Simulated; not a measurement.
# Scatterers in a linear Na chain

Aim: how strongly do single defects scatter electrons in this chain?

Method: DFT PBE, plane waves, PAW; relaxation of a chain's period, in the first sound run; inputs show where later runs differ.

### Step 1. The structure

The cell holds 1 atom: 1 Na. Cell: a = 7.500 Å, b = 7.500 Å, c = 3.088 Å, α = 90.0°, β = 90.0°, γ = 90.0°. Vacuum lies along a and b. The structure's axis is c.

### Step 2. Relaxation of atoms and period

Band widths follow the bond lengths, so the chain is relaxed first. The atoms and the third cell vector are free; the box across stays fixed as vacuum. Moments are seeded so that a magnetic state can form if it lies lower. A Fermi-Dirac smearing is set since the result may be a metal. The pressure printed is a third of the stress's trace over the whole box, vacuum included; only the stress along the axis is relaxed.

File input.yaml:

```yaml
crystal:
  lattice:
    - [7.5, 0.0, 0.0]
    - [0.0, 7.5, 0.0]
    - [0.0, 0.0, 3.0876]
  atoms:
    - { symbol: Na, position: [0.5, 0.5, 0.0], spin: 0.5 }
magnetization:
  spin_polarized: true
kpoints:
  mp_grid: { grid: [1, 1, 26] }
scf:
  occupations: { method: fermi_dirac, width: 0.05 }
hamiltonian:
  xc: pbe
relax:
  cell: { fix: [a, b, alpha, beta, gamma] }
  max_steps: 60
```

On the command line:

```bash
> dft run input.yaml --threads 4 --pin off --max-ram 8192MiB --backend cpu --events-out ev --progress --plain --runs-dir out
```

Numbers of over 12 decimals in the logs are rounded to 6 here.

The program printed:

```text
Engine: dft, x86_64-unknown-linux-gnu
Pseudopotentials: kind: paw
Pseudopotential: Na, paw, valence charge 9, recommended cutoff 420 eV (normal), Na.paw
Functional definition: PBE
  parameter kappa = 0.804
  parameter beta = 0.066725
  exchange = pbe_x(kappa = kappa, mu = beta*pi^2/3)
  correlation = pbe_c(beta = beta)
Crystal: 1 atoms, lattice volume = 173.678 Å³
Basis set: ecut = 420 eV, 3395 PW (Γ), exchange–correlation on 108×108×48 points (8 copies of the dense FFT grid, shifted against one another)
Bands: 9, of which v1, the nominal top of the filled ones, is band 5 counted from 1 (4 counted from 0)
Symmetry: 16 space group operations
Space group: P4/mmm (ITA 123), of the structure as read, at distance tolerance 5.6e-5 Å
Magnetic group: BNS 123.339 (UNI 999), of the structure as read, at distance tolerance 5.6e-5 Å
k-points: 14 of 26
Non-local potential: Na, projectors of the file, l = 0: 3, l = 1: 2, l = 2: 1
PAW form: soft (Blöchl's): semilocal exchange-correlation on the pseudo side does not see the compensation charge
PAW one-centre angular grid: Na, 110 points (default); XC on 64 Gauss nodes
Initial density: superposition of atomic densities (neutral atoms: chi_scale 0, normalization atom)
Starting moments: Σ|m| = 0.5 μB on 1 of 1 site
Initial wavefunctions: pseudopotential atomic-orbital guess
Functional: x = pbe(κ = 0.804, μ = 0.219515), c = pbe(β = 0.066725)
iter 1 solved again at ethr=1.01e-4 eV; its pass at ethr=3.10e-3 eV (dr2=9.09e-3 eV) is discarded
SCF iter   1: F=—  HF=-1485.818323 eV  |F-HF|=—  |Δ(HF+E_count)|=         —  Δρ=1.68e-2 (↑1.68e-2 ↓1.58e-2)  dr2=9.38e-3  dr2_m=4.23e-1  M=0.015 μB ∫|m|=0.032 μB  β_m=0.30  ethr=1.01e-4  ⟨swp⟩=1.1  Hψ=2021  notcnv=0
preconditioner: auto → none  [insulator: Δε(μ)=0.205 eV  Ē_g=4.126 eV  σ=0.050 eV  W_gap=0.77  n_scr=8 (ndim 8)  ℏωp=2.8 eV  f_vac=0.529  D(μ)=0.36/eV (n_scr^D=0)  ε∞_Penn≈1.5]
SCF iter   2: F=—  HF=-1485.868448 eV  |F-HF|=—  |Δ(HF+E_count)|=   5.01e-2  Δρ=1.18e-2 (↑1.18e-2 ↓1.14e-2)  dr2=4.63e-3  dr2_m=2.14e-1  M=0.011 μB ∫|m|=0.023 μB  β_m=0.30  ethr=1.01e-4  ⟨swp⟩=2.5  Hψ=379  notcnv=0
SCF iter   3: F=—  HF=-1485.895738 eV  |F-HF|=—  |Δ(HF+E_count)|=   2.73e-2  Δρ=8.40e-3 (↑8.12e-3 ↓8.40e-3)  dr2=1.22e-4  dr2_m=1.09e-1  M=0.007 μB ∫|m|=0.017 μB  β_m=0.30  ethr=5.15e-5  ⟨swp⟩=2.0  Hψ=433  notcnv=0
SCF iter   4: F=—  HF=-1485.907957 eV  |F-HF|=—  |Δ(HF+E_count)|=   1.22e-2  Δρ=5.91e-3 (↑5.87e-3 ↓5.91e-3)  dr2=7.17e-6  dr2_m=5.52e-2  M=0.005 μB ∫|m|=0.012 μB  β_m=0.30  ethr=1.36e-6  ⟨swp⟩=2.0  Hψ=366  notcnv=0
SCF iter   5: F=—  HF=-1485.914122 eV  |F-HF|=—  |Δ(HF+E_count)|=   6.16e-3  Δρ=4.20e-3 (↑4.20e-3 ↓4.19e-3)  dr2=1.98e-6  dr2_m=2.80e-2  M=0.004 μB ∫|m|=0.009 μB  β_m=0.30  ethr=7.96e-8  ⟨swp⟩=2.0  Hψ=381  notcnv=0
SCF iter   6: F=—  HF=-1485.917242 eV  |F-HF|=—  |Δ(HF+E_count)|=   3.12e-3  Δρ=2.99e-3 (↑2.99e-3 ↓2.99e-3)  dr2=1.74e-8  dr2_m=1.43e-2  M=0.003 μB ∫|m|=0.007 μB  β_m=0.30  ethr=2.20e-8  ⟨swp⟩=2.2  Hψ=386  notcnv=0
Mixer restart at iter 6: flushing history
spin-set hold released at iteration 6 (site moments contracting): the magnetisation degrees of freedom join the quasi-Newton model from the next iteration; the mixer history was flushed
SCF iter   7: F=—  HF=-1485.918821 eV  |F-HF|=—  |Δ(HF+E_count)|=   1.58e-3  Δρ=2.14e-3 (↑2.14e-3 ↓2.14e-3)  dr2=7.90e-9  dr2_m=7.26e-3  M=0.002 μB ∫|m|=0.005 μB  β_m=0.65  ethr=1.93e-10  ⟨swp⟩=3.0  Hψ=507  notcnv=0
SCF iter   8: F=—  HF=-1485.920456 eV  |F-HF|=—  |Δ(HF+E_count)|=   1.63e-3  Δρ=2.37e-5 (↑2.37e-5 ↓2.34e-5)  dr2=2.82e-9  dr2_m=8.82e-7  M=0.000 μB ∫|m|=0.000 μB  β_m=0.82  ethr=8.77e-11  ⟨swp⟩=4.7  Hψ=636  notcnv=0
SCF iter   9: F=—  HF=-1485.920457 eV  |F-HF|=—  |Δ(HF+E_count)|=   9.61e-7  Δρ=5.74e-6 (↑5.31e-6 ↓5.74e-6)  dr2=6.62e-10  dr2_m=4.84e-8  M=0.000 μB ∫|m|=0.000 μB  β_m=0.91  ethr=3.14e-11  ⟨swp⟩=3.6  Hψ=637  notcnv=0
SCF iter  10: F=—  HF=-1485.920457 eV  |F-HF|=—  |Δ(HF+E_count)|=   1.40e-7  Δρ=7.40e-7 (↑7.40e-7 ↓6.20e-7)  dr2=1.13e-9  dr2_m=1.64e-10  M=0.000 μB ∫|m|=0.000 μB  β_m=0.77  ethr=7.36e-12  ⟨swp⟩=3.5  Hψ=632  notcnv=0
SCF iter  11: F=—  HF=-1485.920457 eV  |F-HF|=—  |Δ(HF+E_count)|=  4.64e-10  Δρ=2.40e-7 (↑2.31e-7 ↓2.40e-7)  dr2=3.98e-12  dr2_m=8.65e-11  M=0.000 μB ∫|m|=0.000 μB  β_m=0.88  ethr=7.36e-12  ⟨swp⟩=3.0  Hψ=592  notcnv=0
SCF iter  12: F=-1485.920457 eV  HF=-1485.920457 eV  |F-HF|=2.34e-11  |Δ(HF+E_count)|=   1.72e-9  Δρ=2.16e-8 (↑2.06e-8 ↓2.16e-8)  dr2=8.97e-15  dr2_m=7.04e-13  M=0.000 μB ∫|m|=0.000 μB  ethr=1.00e-12  ⟨swp⟩=2.5  Hψ=506  notcnv=0
WARN: the starting moments were not kept: the SCF closed with an absolute magnetisation of 1.1e-6 μB, where they sum to 0.5 μB in size (1 site). That is at most 0.1 of that sum. Measured as dr2_m measures the in/out step, that magnetisation stands 1.2e-13 eV from none, at or under the dr2_threshold of 1.0e-7 eV: it is no larger than a step whose dr2_m would equal this threshold. The system may hold no moment; this SC [...]
SCF 1 converged in 12 iterations: F = -1485.920457 eV  dr2 = 8.97e-15
  greatest PAW one-centre occupation: 0.999 electrons in one spin orbital (limit 2), on the Na atom at site 0 (counted from 0), in its partial waves of l = 0
relax step   1: F+E_penalty+E_count = -1485.92045711 eV  Δ(F+E_penalty+E_count) = +0.000e0 eV  max|allowed force component| = 0.000e0 eV/Å  Δτ_max = 0.0000 Å  P = -0.059 GPa  Ω = 173.678 Å³  fix = [a, b, alpha, beta, gamma]  reactions: a -0.377, b -0.377 GPa  (12 SCF iters, dr2 threshold 1.00e-7 eV, accepted)
Crystal: 1 atoms, lattice volume = 175.344 Å³
Basis set: ecut = 420 eV, 3435 PW (Γ), exchange–correlation on 108×108×48 points (8 copies of the dense FFT grid, shifted against one another)
Initial density: handed on by an earlier stage of this run
Starting moments: Σ|m| = 0.5 μB on 1 of 1 site; this step starts from the density that it was given
Initial wavefunctions: those handed on with the density
iter 1 solved again at ethr=8.76e-8 eV; its pass at ethr=3.10e-3 eV (dr2=7.88e-6 eV) is discarded
SCF iter   1: F=—  HF=-1485.926026 eV  |F-HF|=—  |Δ(HF+E_count)|=         —  Δρ=1.51e-4 (↑1.51e-4 ↓1.38e-4)  dr2=5.59e-6  dr2_m=3.31e-5  M=-0.000 μB ∫|m|=0.001 μB  β_m=0.30  ethr=8.76e-8  ⟨swp⟩=3.2  Hψ=2247  notcnv=0
preconditioner: auto → none  [insulator: Δε(μ)=0.297 eV  Ē_g=4.081 eV  σ=0.050 eV  W_gap=0.90  n_scr=8 (ndim 8)  ℏωp=2.8 eV  f_vac=0.553  D(μ)=0.28/eV (n_scr^D=0)  ε∞_Penn≈1.5]
[...]
preconditioner: auto → none  [insulator: Δε(μ)=0.256 eV  Ē_g=3.830 eV  σ=0.050 eV  W_gap=0.86  n_scr=8 (ndim 8)  ℏωp=2.7 eV  f_vac=0.540  D(μ)=0.41/eV (n_scr^D=0)  ε∞_Penn≈1.5]
SCF iter   2: F=—  HF=-1485.939561 eV  |F-HF|=—  |Δ(HF+E_count)|=   9.25e-4  Δρ=7.61e-5 (↑7.61e-5 ↓7.61e-5)  dr2=1.10e-5  dr2_m=7.88e-13  M=-0.000 μB ∫|m|=0.000 μB  β_m=0.34  ethr=2.02e-6  ⟨swp⟩=1.9  Hψ=358  notcnv=0
SCF iter   3: F=—  HF=-1485.942366 eV  |F-HF|=—  |Δ(HF+E_count)|=   2.80e-3  Δρ=4.71e-5 (↑4.71e-5 ↓4.71e-5)  dr2=1.10e-5  dr2_m=3.70e-13  M=-0.000 μB ∫|m|=0.000 μB  β_m=0.49  ethr=1.22e-7  ⟨swp⟩=2.4  Hψ=372  notcnv=0
SCF iter   4: F=—  HF=-1485.945034 eV  |F-HF|=—  |Δ(HF+E_count)|=   2.67e-3  Δρ=2.66e-5 (↑2.66e-5 ↓2.66e-5)  dr2=1.48e-5  dr2_m=1.64e-13  M=-0.000 μB ∫|m|=0.000 μB  β_m=0.75  ethr=1.22e-7  ⟨swp⟩=2.3  Hψ=368  notcnv=0
SCF iter   5: F=—  HF=-1485.946833 eV  |F-HF|=—  |Δ(HF+E_count)|=   1.80e-3  Δρ=1.03e-5 (↑1.03e-5 ↓1.03e-5)  dr2=5.85e-6  dr2_m=3.93e-14  M=-0.000 μB ∫|m|=0.000 μB  β_m=0.87  ethr=1.22e-7  ⟨swp⟩=2.1  Hψ=364  notcnv=0
SCF iter   6: F=—  HF=-1485.947087 eV  |F-HF|=—  |Δ(HF+E_count)|=   2.54e-4  Δρ=4.48e-6 (↑4.48e-6 ↓4.48e-6)  dr2=1.43e-6  dr2_m=3.30e-14  M=-0.000 μB ∫|m|=0.000 μB  β_m=0.82  ethr=6.50e-8  ⟨swp⟩=1.9  Hψ=332  notcnv=0
SCF iter   7: F=—  HF=-1485.947092 eV  |F-HF|=—  |Δ(HF+E_count)|=   5.22e-6  Δρ=2.52e-6 (↑2.52e-6 ↓2.52e-6)  dr2=4.33e-7  dr2_m=1.58e-15  M=-0.000 μB ∫|m|=0.000 μB  β_m=0.91  ethr=1.59e-8  ⟨swp⟩=1.6  Hψ=270  notcnv=0
SCF iter   8: F=—  HF=-1485.947093 eV  |F-HF|=—  |Δ(HF+E_count)|=   7.48e-7  Δρ=9.18e-7 (↑9.18e-7 ↓9.16e-7)  dr2=4.24e-8  dr2_m=6.70e-15  M=-0.000 μB ∫|m|=0.000 μB  β_m=0.95  ethr=4.81e-9  ⟨swp⟩=1.6  Hψ=270  notcnv=0
SCF iter   9: F=—  HF=-1485.947093 eV  |F-HF|=—  |Δ(HF+E_count)|=   1.31e-7  Δρ=2.79e-7 (↑2.79e-7 ↓2.78e-7)  dr2=5.79e-9  dr2_m=3.15e-15  M=-0.000 μB ∫|m|=0.000 μB  β_m=0.98  ethr=4.71e-10  ⟨swp⟩=1.7  Hψ=272  notcnv=0
SCF iter  10: F=—  HF=-1485.947093 eV  |F-HF|=—  |Δ(HF+E_count)|=   2.83e-8  Δρ=1.67e-7 (↑1.67e-7 ↓1.67e-7)  dr2=2.01e-9  dr2_m=1.38e-15  M=-0.000 μB ∫|m|=0.000 μB  β_m=0.99  ethr=6.44e-11  ⟨swp⟩=1.6  Hψ=270  notcnv=0
SCF iter  11: F=—  HF=-1485.947093 eV  |F-HF|=—  |Δ(HF+E_count)|=   2.86e-9  Δρ=1.34e-8 (↑1.34e-8 ↓1.34e-8)  dr2=1.50e-11  dr2_m=6.06e-18  M=-0.000 μB ∫|m|=0.000 μB  β_m=0.93  ethr=2.23e-11  ⟨swp⟩=1.6  Hψ=270  notcnv=0
SCF iter  12: F=—  HF=-1485.947181 eV  |F-HF|=—  |Δ(HF+E_count)|=   8.81e-5  Δρ=3.36e-7 (↑3.36e-7 ↓3.36e-7)  dr2=3.71e-9  dr2_m=2.67e-19  M=-0.000 μB ∫|m|=0.000 μB  β_m=0.93  ethr=1.00e-12  ⟨swp⟩=6.8  Hψ=927  notcnv=0
SCF iter  13: F=—  HF=-1485.947181 eV  |F-HF|=—  |Δ(HF+E_count)|=  7.94e-10  Δρ=3.34e-7 (↑3.34e-7 ↓3.34e-7)  dr2=3.69e-9  dr2_m=8.07e-19  M=-0.000 μB ∫|m|=0.000 μB  β_m=0.60  ethr=1.00e-12  ⟨swp⟩=1.5  Hψ=266  notcnv=0
SCF iter  14: F=—  HF=-1485.947181 eV  |F-HF|=—  |Δ(HF+E_count)|=   4.57e-9  Δρ=3.28e-7 (↑3.28e-7 ↓3.28e-7)  dr2=3.57e-9  dr2_m=3.90e-17  M=-0.000 μB ∫|m|=0.000 μB  β_m=0.39  ethr=1.00e-12  ⟨swp⟩=1.6  Hψ=270  notcnv=0
SCF iter  15: F=—  HF=-1485.947181 eV  |F-HF|=—  |Δ(HF+E_count)|=   5.91e-9  Δρ=3.37e-7 (↑3.37e-7 ↓3.37e-7)  dr2=3.79e-9  dr2_m=3.05e-17  M=-0.000 μB ∫|m|=0.000 μB  β_m=0.21  ethr=1.00e-12  ⟨swp⟩=1.6  Hψ=270  notcnv=0
SCF iter  16: F=—  HF=-1485.947181 eV  |F-HF|=—  |Δ(HF+E_count)|=   5.86e-8  Δρ=2.13e-7 (↑2.13e-7 ↓2.13e-7)  dr2=1.51e-9  dr2_m=1.59e-15  M=-0.000 μB ∫|m|=0.000 μB  β_m=0.25  ethr=1.00e-12  ⟨swp⟩=2.3  Hψ=288  notcnv=0
SCF iter  17: F=—  HF=-1485.947181 eV  |F-HF|=—  |Δ(HF+E_count)|=   1.14e-8  Δρ=1.77e-7 (↑1.77e-7 ↓1.77e-7)  dr2=1.03e-9  dr2_m=1.87e-15  M=-0.000 μB ∫|m|=0.000 μB  β_m=0.36  ethr=1.00e-12  ⟨swp⟩=1.9  Hψ=276  notcnv=0
SCF iter  18: F=—  HF=-1485.947181 eV  |F-HF|=—  |Δ(HF+E_count)|=   1.99e-8  Δρ=8.97e-8 (↑8.97e-8 ↓8.97e-8)  dr2=2.57e-10  dr2_m=2.11e-15  M=-0.000 μB ∫|m|=0.000 μB  β_m=0.68  ethr=1.00e-12  ⟨swp⟩=2.1  Hψ=282  notcnv=0
SCF iter  19: F=-1485.947181 eV  HF=-1485.947181 eV  |F-HF|=1.24e-10  |Δ(HF+E_count)|=   7.00e-9  Δρ=7.26e-9 (↑7.20e-9 ↓7.26e-9)  dr2=6.22e-13  dr2_m=5.07e-16  M=-0.000 μB ∫|m|=0.000 μB  ethr=1.00e-12  ⟨swp⟩=3.4  Hψ=910  notcnv=0
the starting moments were not kept: the SCF closed with an absolute magnetisation of 3.7e-9 μB, where they sum to 0.5 μB in size (1 site). That is at most 0.1 of that sum. Measured as dr2_m measures the in/out step, that magnetisation stands 7.7e-18 eV from none, at or under the dr2_threshold of 1.0e-11 eV: it is no larger than a step whose dr2_m would equal this threshold.
The SCF converged. Along the directions that its mixing steps explored, a Ritz value of the dielectric operator 1 − χ₀K read negative at each of the last 4 readings (its real part and the size of its imaginary part sum to between -16 and -0.040).
SCF 6 converged in 19 iterations: F = -1485.947181 eV  dr2 = 6.22e-13
relax step   6: F+E_penalty+E_count = -1485.94718147 eV  Δ(F+E_penalty+E_count) = -2.376e-4 eV  max|allowed force component| = 0.000e0 eV/Å  Δτ_max = 0.0000 Å  P = -0.236 GPa  Ω = 189.541 Å³  fix = [a, b, alpha, beta, gamma]  reactions: a -0.359, b -0.359 GPa  stress off target by 1.18e-2 GPa on what of the cell is left free  SCF on the basis re-selected at this cell (its energy is not comparable with the rows above)  (19 SCF iters)
basis re-selected at this cell: Δ(F+E_penalty+E_count) = -2.376e-4 eV, ΔP = +0.004 GPa vs the last step (what re-selecting the basis moved, of the pressure what is left beyond the Pulay correction that the steps carried, after the strain that the cell walked since its last selection, with what the two solves' SCF thresholds leave and, on support functions, any second-order correction that the steps lacked; it is no measure of the basis error at this ecutwfc). This SCF's stress stands 1.18e-2 GPa from its target on what of the cell is left free (relax.cell.stress_tol is 5.00e-2 GPa) and its largest allowed force component is 0.00e0 eV/Å (relax.f_tol is 1.00e-2 eV/Å): [rest of the remark cut]
SCF converged after 19 iterations
Magnetization: -0.0000 μB (4.5000 up, 4.5000 down)
Absolute magnetization: 0.0000 μB (∫|ρ↑−ρ↓|, with the PAW one-centre terms)
Spin contamination: 0.0000 ħ² per cell (⟨S²⟩ above its minimum at these occupations)
Per-site moments (μB) at R_I (Å): [(-1.5779699654825248e-10, 1.389965)]
Free energy (F): -1485.947181 eV
Harris-Foulkes:  -1485.947181 eV  (|F-HF|=1.24e-10)
Internal energy: -1485.943128 eV  (E = F + TS)
E sigma→0 (E₀):  -1485.945155 eV
Entropy (-TS):   -0.004054 eV (-4.054 meV/atom)
Fermi energy:    -2.214251 eV
--- Per-component energies (eV) ---
  E_band       = -279.715656
  E_kinetic    = 119.350082
  E_local      = -1979.769390  (includes V_loc(G=0)·N_el)
  E_nonlocal   = 115.023983
  E_hartree    = 776.922704
  E_xc         = -37.435591
  E_vxc        = -48.057184  (∫ρ·V_xc dr)
  E_paw        = -263.225140  (= ΣΔE_a)
  E_vpaw       = -40.108540  (= ΣTr[D̂ρ^β])
  E_aug_tail   = -0.000032  (compensation charges beyond the density's cutoff)
  E_ewald      = -216.809744
  E_smearing   = -0.004054  (= −TS)
  E_closure    = 0.000000  (closes the sum)
  Σ components = -1485.947181   (vs F -1485.947181, Δ=0.00e0)
--- Forces (eV/Å), atoms counted from 1 ---
  atom   1  Na     0.00000000     0.00000000     0.00000000
  max |Σ_I F_I| component: 1.26e-29 eV/Å
--- Stress (GPa, compression-positive) ---
       -0.359217       0.000000       0.000000
        0.000000      -0.359217       0.000000
        0.000000       0.000000       0.011793
  P = ⅓ Tr σ = -0.2355 GPa (-2.355 kbar)
--- Relaxed structure (5 steps of the walk, 5 accepted, 1 SCFs on fresh bases) ---
  F+E_penalty+E_count = -1485.94718147 eV   max|allowed force component| = 0.000e0 eV/Å   (the final SCF, on the basis selected at the relaxed cell)
  cell:  # Å, volume = 189.5407 Å³
    - [7.5, 0.0, 0.0]
    - [0.0, 7.5, 0.0]
    - [0.0, 0.0, 3.369613]
  atoms:
    - { symbol: Na, position: [0.5, 0.5, 0.0] }
```

Run time: 3.1 s. Hardware: 4 threads of Intel Xeon 6975P-C (Granite Rapids), shared host; peak memory 0.41 GiB.

Step by step:

```csv
step,energy less that of the first step (eV),largest force component (eV/Å),pressure (GPa),volume (Å³)
1,0.0000,0.0000,-0.06,173.68
2,-0.0056,0.0000,-0.08,175.34
3,-0.0233,0.0000,-0.18,183.81
4,-0.0264,0.0000,-0.23,188.57
5,-0.0265,0.0000,-0.24,189.54
6*,-0.0267,0.0000,-0.24,189.54
```

Relaxation steps marked * repeat the geometry before them on a plane-wave basis chosen anew for their cell, so energy and pressure can jump there.

```csv
cell as run,before,after,change
c (Å),3.088,3.370,+9.1 %
```

The relaxed structure:

```xyz
1
Lattice="7.5000 0.0000 0.0000 0.0000 7.5000 0.0000 0.0000 0.0000 3.3696" Properties=species:S:1:pos:R:3
Na    3.7500    3.7500    0.0000
```

This step gave:

```yaml
energy_at_zero_smearing: -1485.9452 eV
cell_length_along_the_wire: 3.370 Å
```

The cell's length comes to 3.370 Å with no moment.

### Step 3. Bands of the perfect wire

This step: DFT PBE, plane waves, PAW; channels and complex bands of a perfect chain.

At the relaxed period the Bloch states of the perfect chain are found at each energy: those that move forward count the open channels, and those that decay describe how a disturbance dies away inside the wire itself. An energy step of 0.035 eV is under the 0.039 eV that the program asks for its thermal average at 300 K.

File input.yaml:

```yaml
crystal:
  lattice:
    - [7.5, 0.0, 0.0]
    - [0.0, 7.5, 0.0]
    - [0.0, 0.0, 3.369613222]
  atoms:
    - { symbol: Na, position: [0.5, 0.5, 0.0] }
kpoints:
  mp_grid: { grid: [1, 1, 24] }
scf:
  occupations: { method: fermi_dirac, width: 0.05 }
hamiltonian:
  xc: pbe
output:
  transmission:
    e_range: [-2, 2]
    de: 0.035
    kmesh: [1, 1]
    reduced_basis: true
    leads: [[0, 0]]
```

The program printed:

```text
[...]
Crystal: 1 atoms, lattice volume = 189.541 Å³
Basis set: ecut = 420 eV, 3715 PW (Γ)
Bands: 9, of which v1, the nominal top of the filled ones, is band 5 counted from 1 (4 counted from 0)
Symmetry: 16 space group operations
[...]
k-points: 13 of 24
[...]
SCF iter   1: F=—  HF=-1485.946003 eV  |F-HF|=—  |Δ(HF+E_count)|=         —  Δρ=9.29e-4  dr2=1.41e-2  ethr=1.77e-3  ⟨swp⟩=5.4  Hψ=729  notcnv=0
[...]
SCF iter   6: F=-1485.946400 eV  HF=-1485.946400 eV  |F-HF|=5.25e-8  |Δ(HF+E_count)|=   1.08e-6  Δρ=2.23e-6  dr2=1.00e-8  ethr=1.11e-9  ⟨swp⟩=4.8  Hψ=487  notcnv=0
SCF 1 converged in 6 iterations: F = -1485.946400 eV  dr2 = 1.00e-8
[...]
transmission: 5 of 30 steps passed
transmission: 10 of 30 steps passed
[...]
transmission: 30 of 30 steps passed
SCF converged after 6 iterations
Free energy (F): -1485.946400 eV
[...]
Internal energy: -1485.940162 eV  (E = F + TS)
E sigma→0 (E₀):  -1485.943281 eV
Entropy (-TS):   -0.006237 eV (-6.237 meV/atom)
Fermi energy:    -2.218510 eV
[...]
--- Band table (eV; the first three rows and the last of 13) ---
[...]
--- Transmission ---
  basis      : 497 plane waves across, 5 finite elements along
  points     : 1, standing for a mesh of 1 x 1
  filling    : by the input's occupations and mesh, since the crystals that have channels conduct as metals do. If one of these is a semiconductor, that mesh has misplaced its level
  energies   : 115 from -2.000000 to 1.990000 eV about the Fermi level, 0.035000 eV apart; the leads are filled to 0.000000 eV, and channels, transmission and decay are at -0.005000 eV
  crystal 0  : Na1, at the sites [0, 0], period 3.3696 Å: whole cells are its period
    offset         : up to 0.0000 Å between an atom of the period and one for which it stands
    filled         : 0.1 meV over the level at which it is neutral
    channels       : 1.000000e0 a spin
    conductance    : 1.3774e14 S/m² at 300 K; may be off by some 0.0 % by where its bands' edges are placed, 0.0 % from the distance to neutral
```

Wall time 3.6 s (4 threads); peak memory 0.42 GiB.

In the SCF lines HF is the Harris–Foulkes energy and dr2 the Hartree energy of the density residual, in eV; the loop may stop once dr2 is under the threshold and the program's other checks hold. Hψ counts applications of the Hamiltonian.

This step gave:

* energy at zero smearing: -1485.9433 eV
* channels at the energy nearest the Fermi level, one spin: 1
* conductance of the lead as this run defines it: 1.0000 G₀
* band gap: 0 eV

The open channels of the lead, one spin by energy, zero at the Fermi level:

```csv
energy (eV),"open channels of the lead, one spin"
-0.985,0
-0.810,1
-0.600,1
-0.390,1
-0.215,1
-0.005,1
0.205,1
0.415,1
0.590,1
0.800,1
1.010,1
1.185,1
1.395,1
1.605,1
1.815,1
```

The slowest values at each energy, most degenerate partners merged, listed up to 1.5 1/Å. Table of Im kz of the slowest decaying states by energy, zero at the Fermi level:

```csv
energy (eV),decay 1 (Å⁻¹),decay 2 (Å⁻¹),decay 3 (Å⁻¹),decay 4 (Å⁻¹)
-2.0000,0.541,1.08,1.11,1.19
-1.7550,0.481,1.05,1.08,1.16
-1.5100,0.412,1.01,1.06,1.13
-1.2650,0.329,0.981,1.03,1.10
-0.9850,0.192,0.941,0.992,1.07
-0.7400,0.904,0.961,1.04,1.27
-0.4950,0.866,0.929,1.01,1.24
-0.2500,0.826,0.896,0.974,1.21
-0.0050,0.784,0.861,0.941,1.19
0.2400,0.740,0.825,0.906,1.16
0.4850,0.693,0.787,0.869,1.13
0.7650,0.635,0.741,0.826,1.10
1.0100,0.580,0.698,0.786,1.07
1.2550,0.519,0.652,0.744,1.04
1.5000,0.449,0.602,0.700,1.01
1.7450,0.367,0.547,0.652,0.974
```

By hand: the program gives 1.3774 × 10^14 S/m² over the cell's cross-section of 56.25 Å² = 5.625 × 10^-19 m², so one cell conducts 7.748 × 10^-5 S. Divided by G0 = 2e²/h = 7.748 × 10^-5 S this is 1.000 G0, a resistance of 12.9 kΩ.

At the computed energy nearest the Fermi level there are 1 channel a spin, and the thermal average gives 1.000 G₀.

[end of part 1 of 5]

[Logs are printed without paths, hosts, clocks, repeated set-up lines and the standing remarks that a program may print on its own settings, such as how far it seeks lower states.]

[Hosts, paths, dates, database ids (printed as entryN), source tags and the programs' standing remarks are cut or masked in the printed files.]
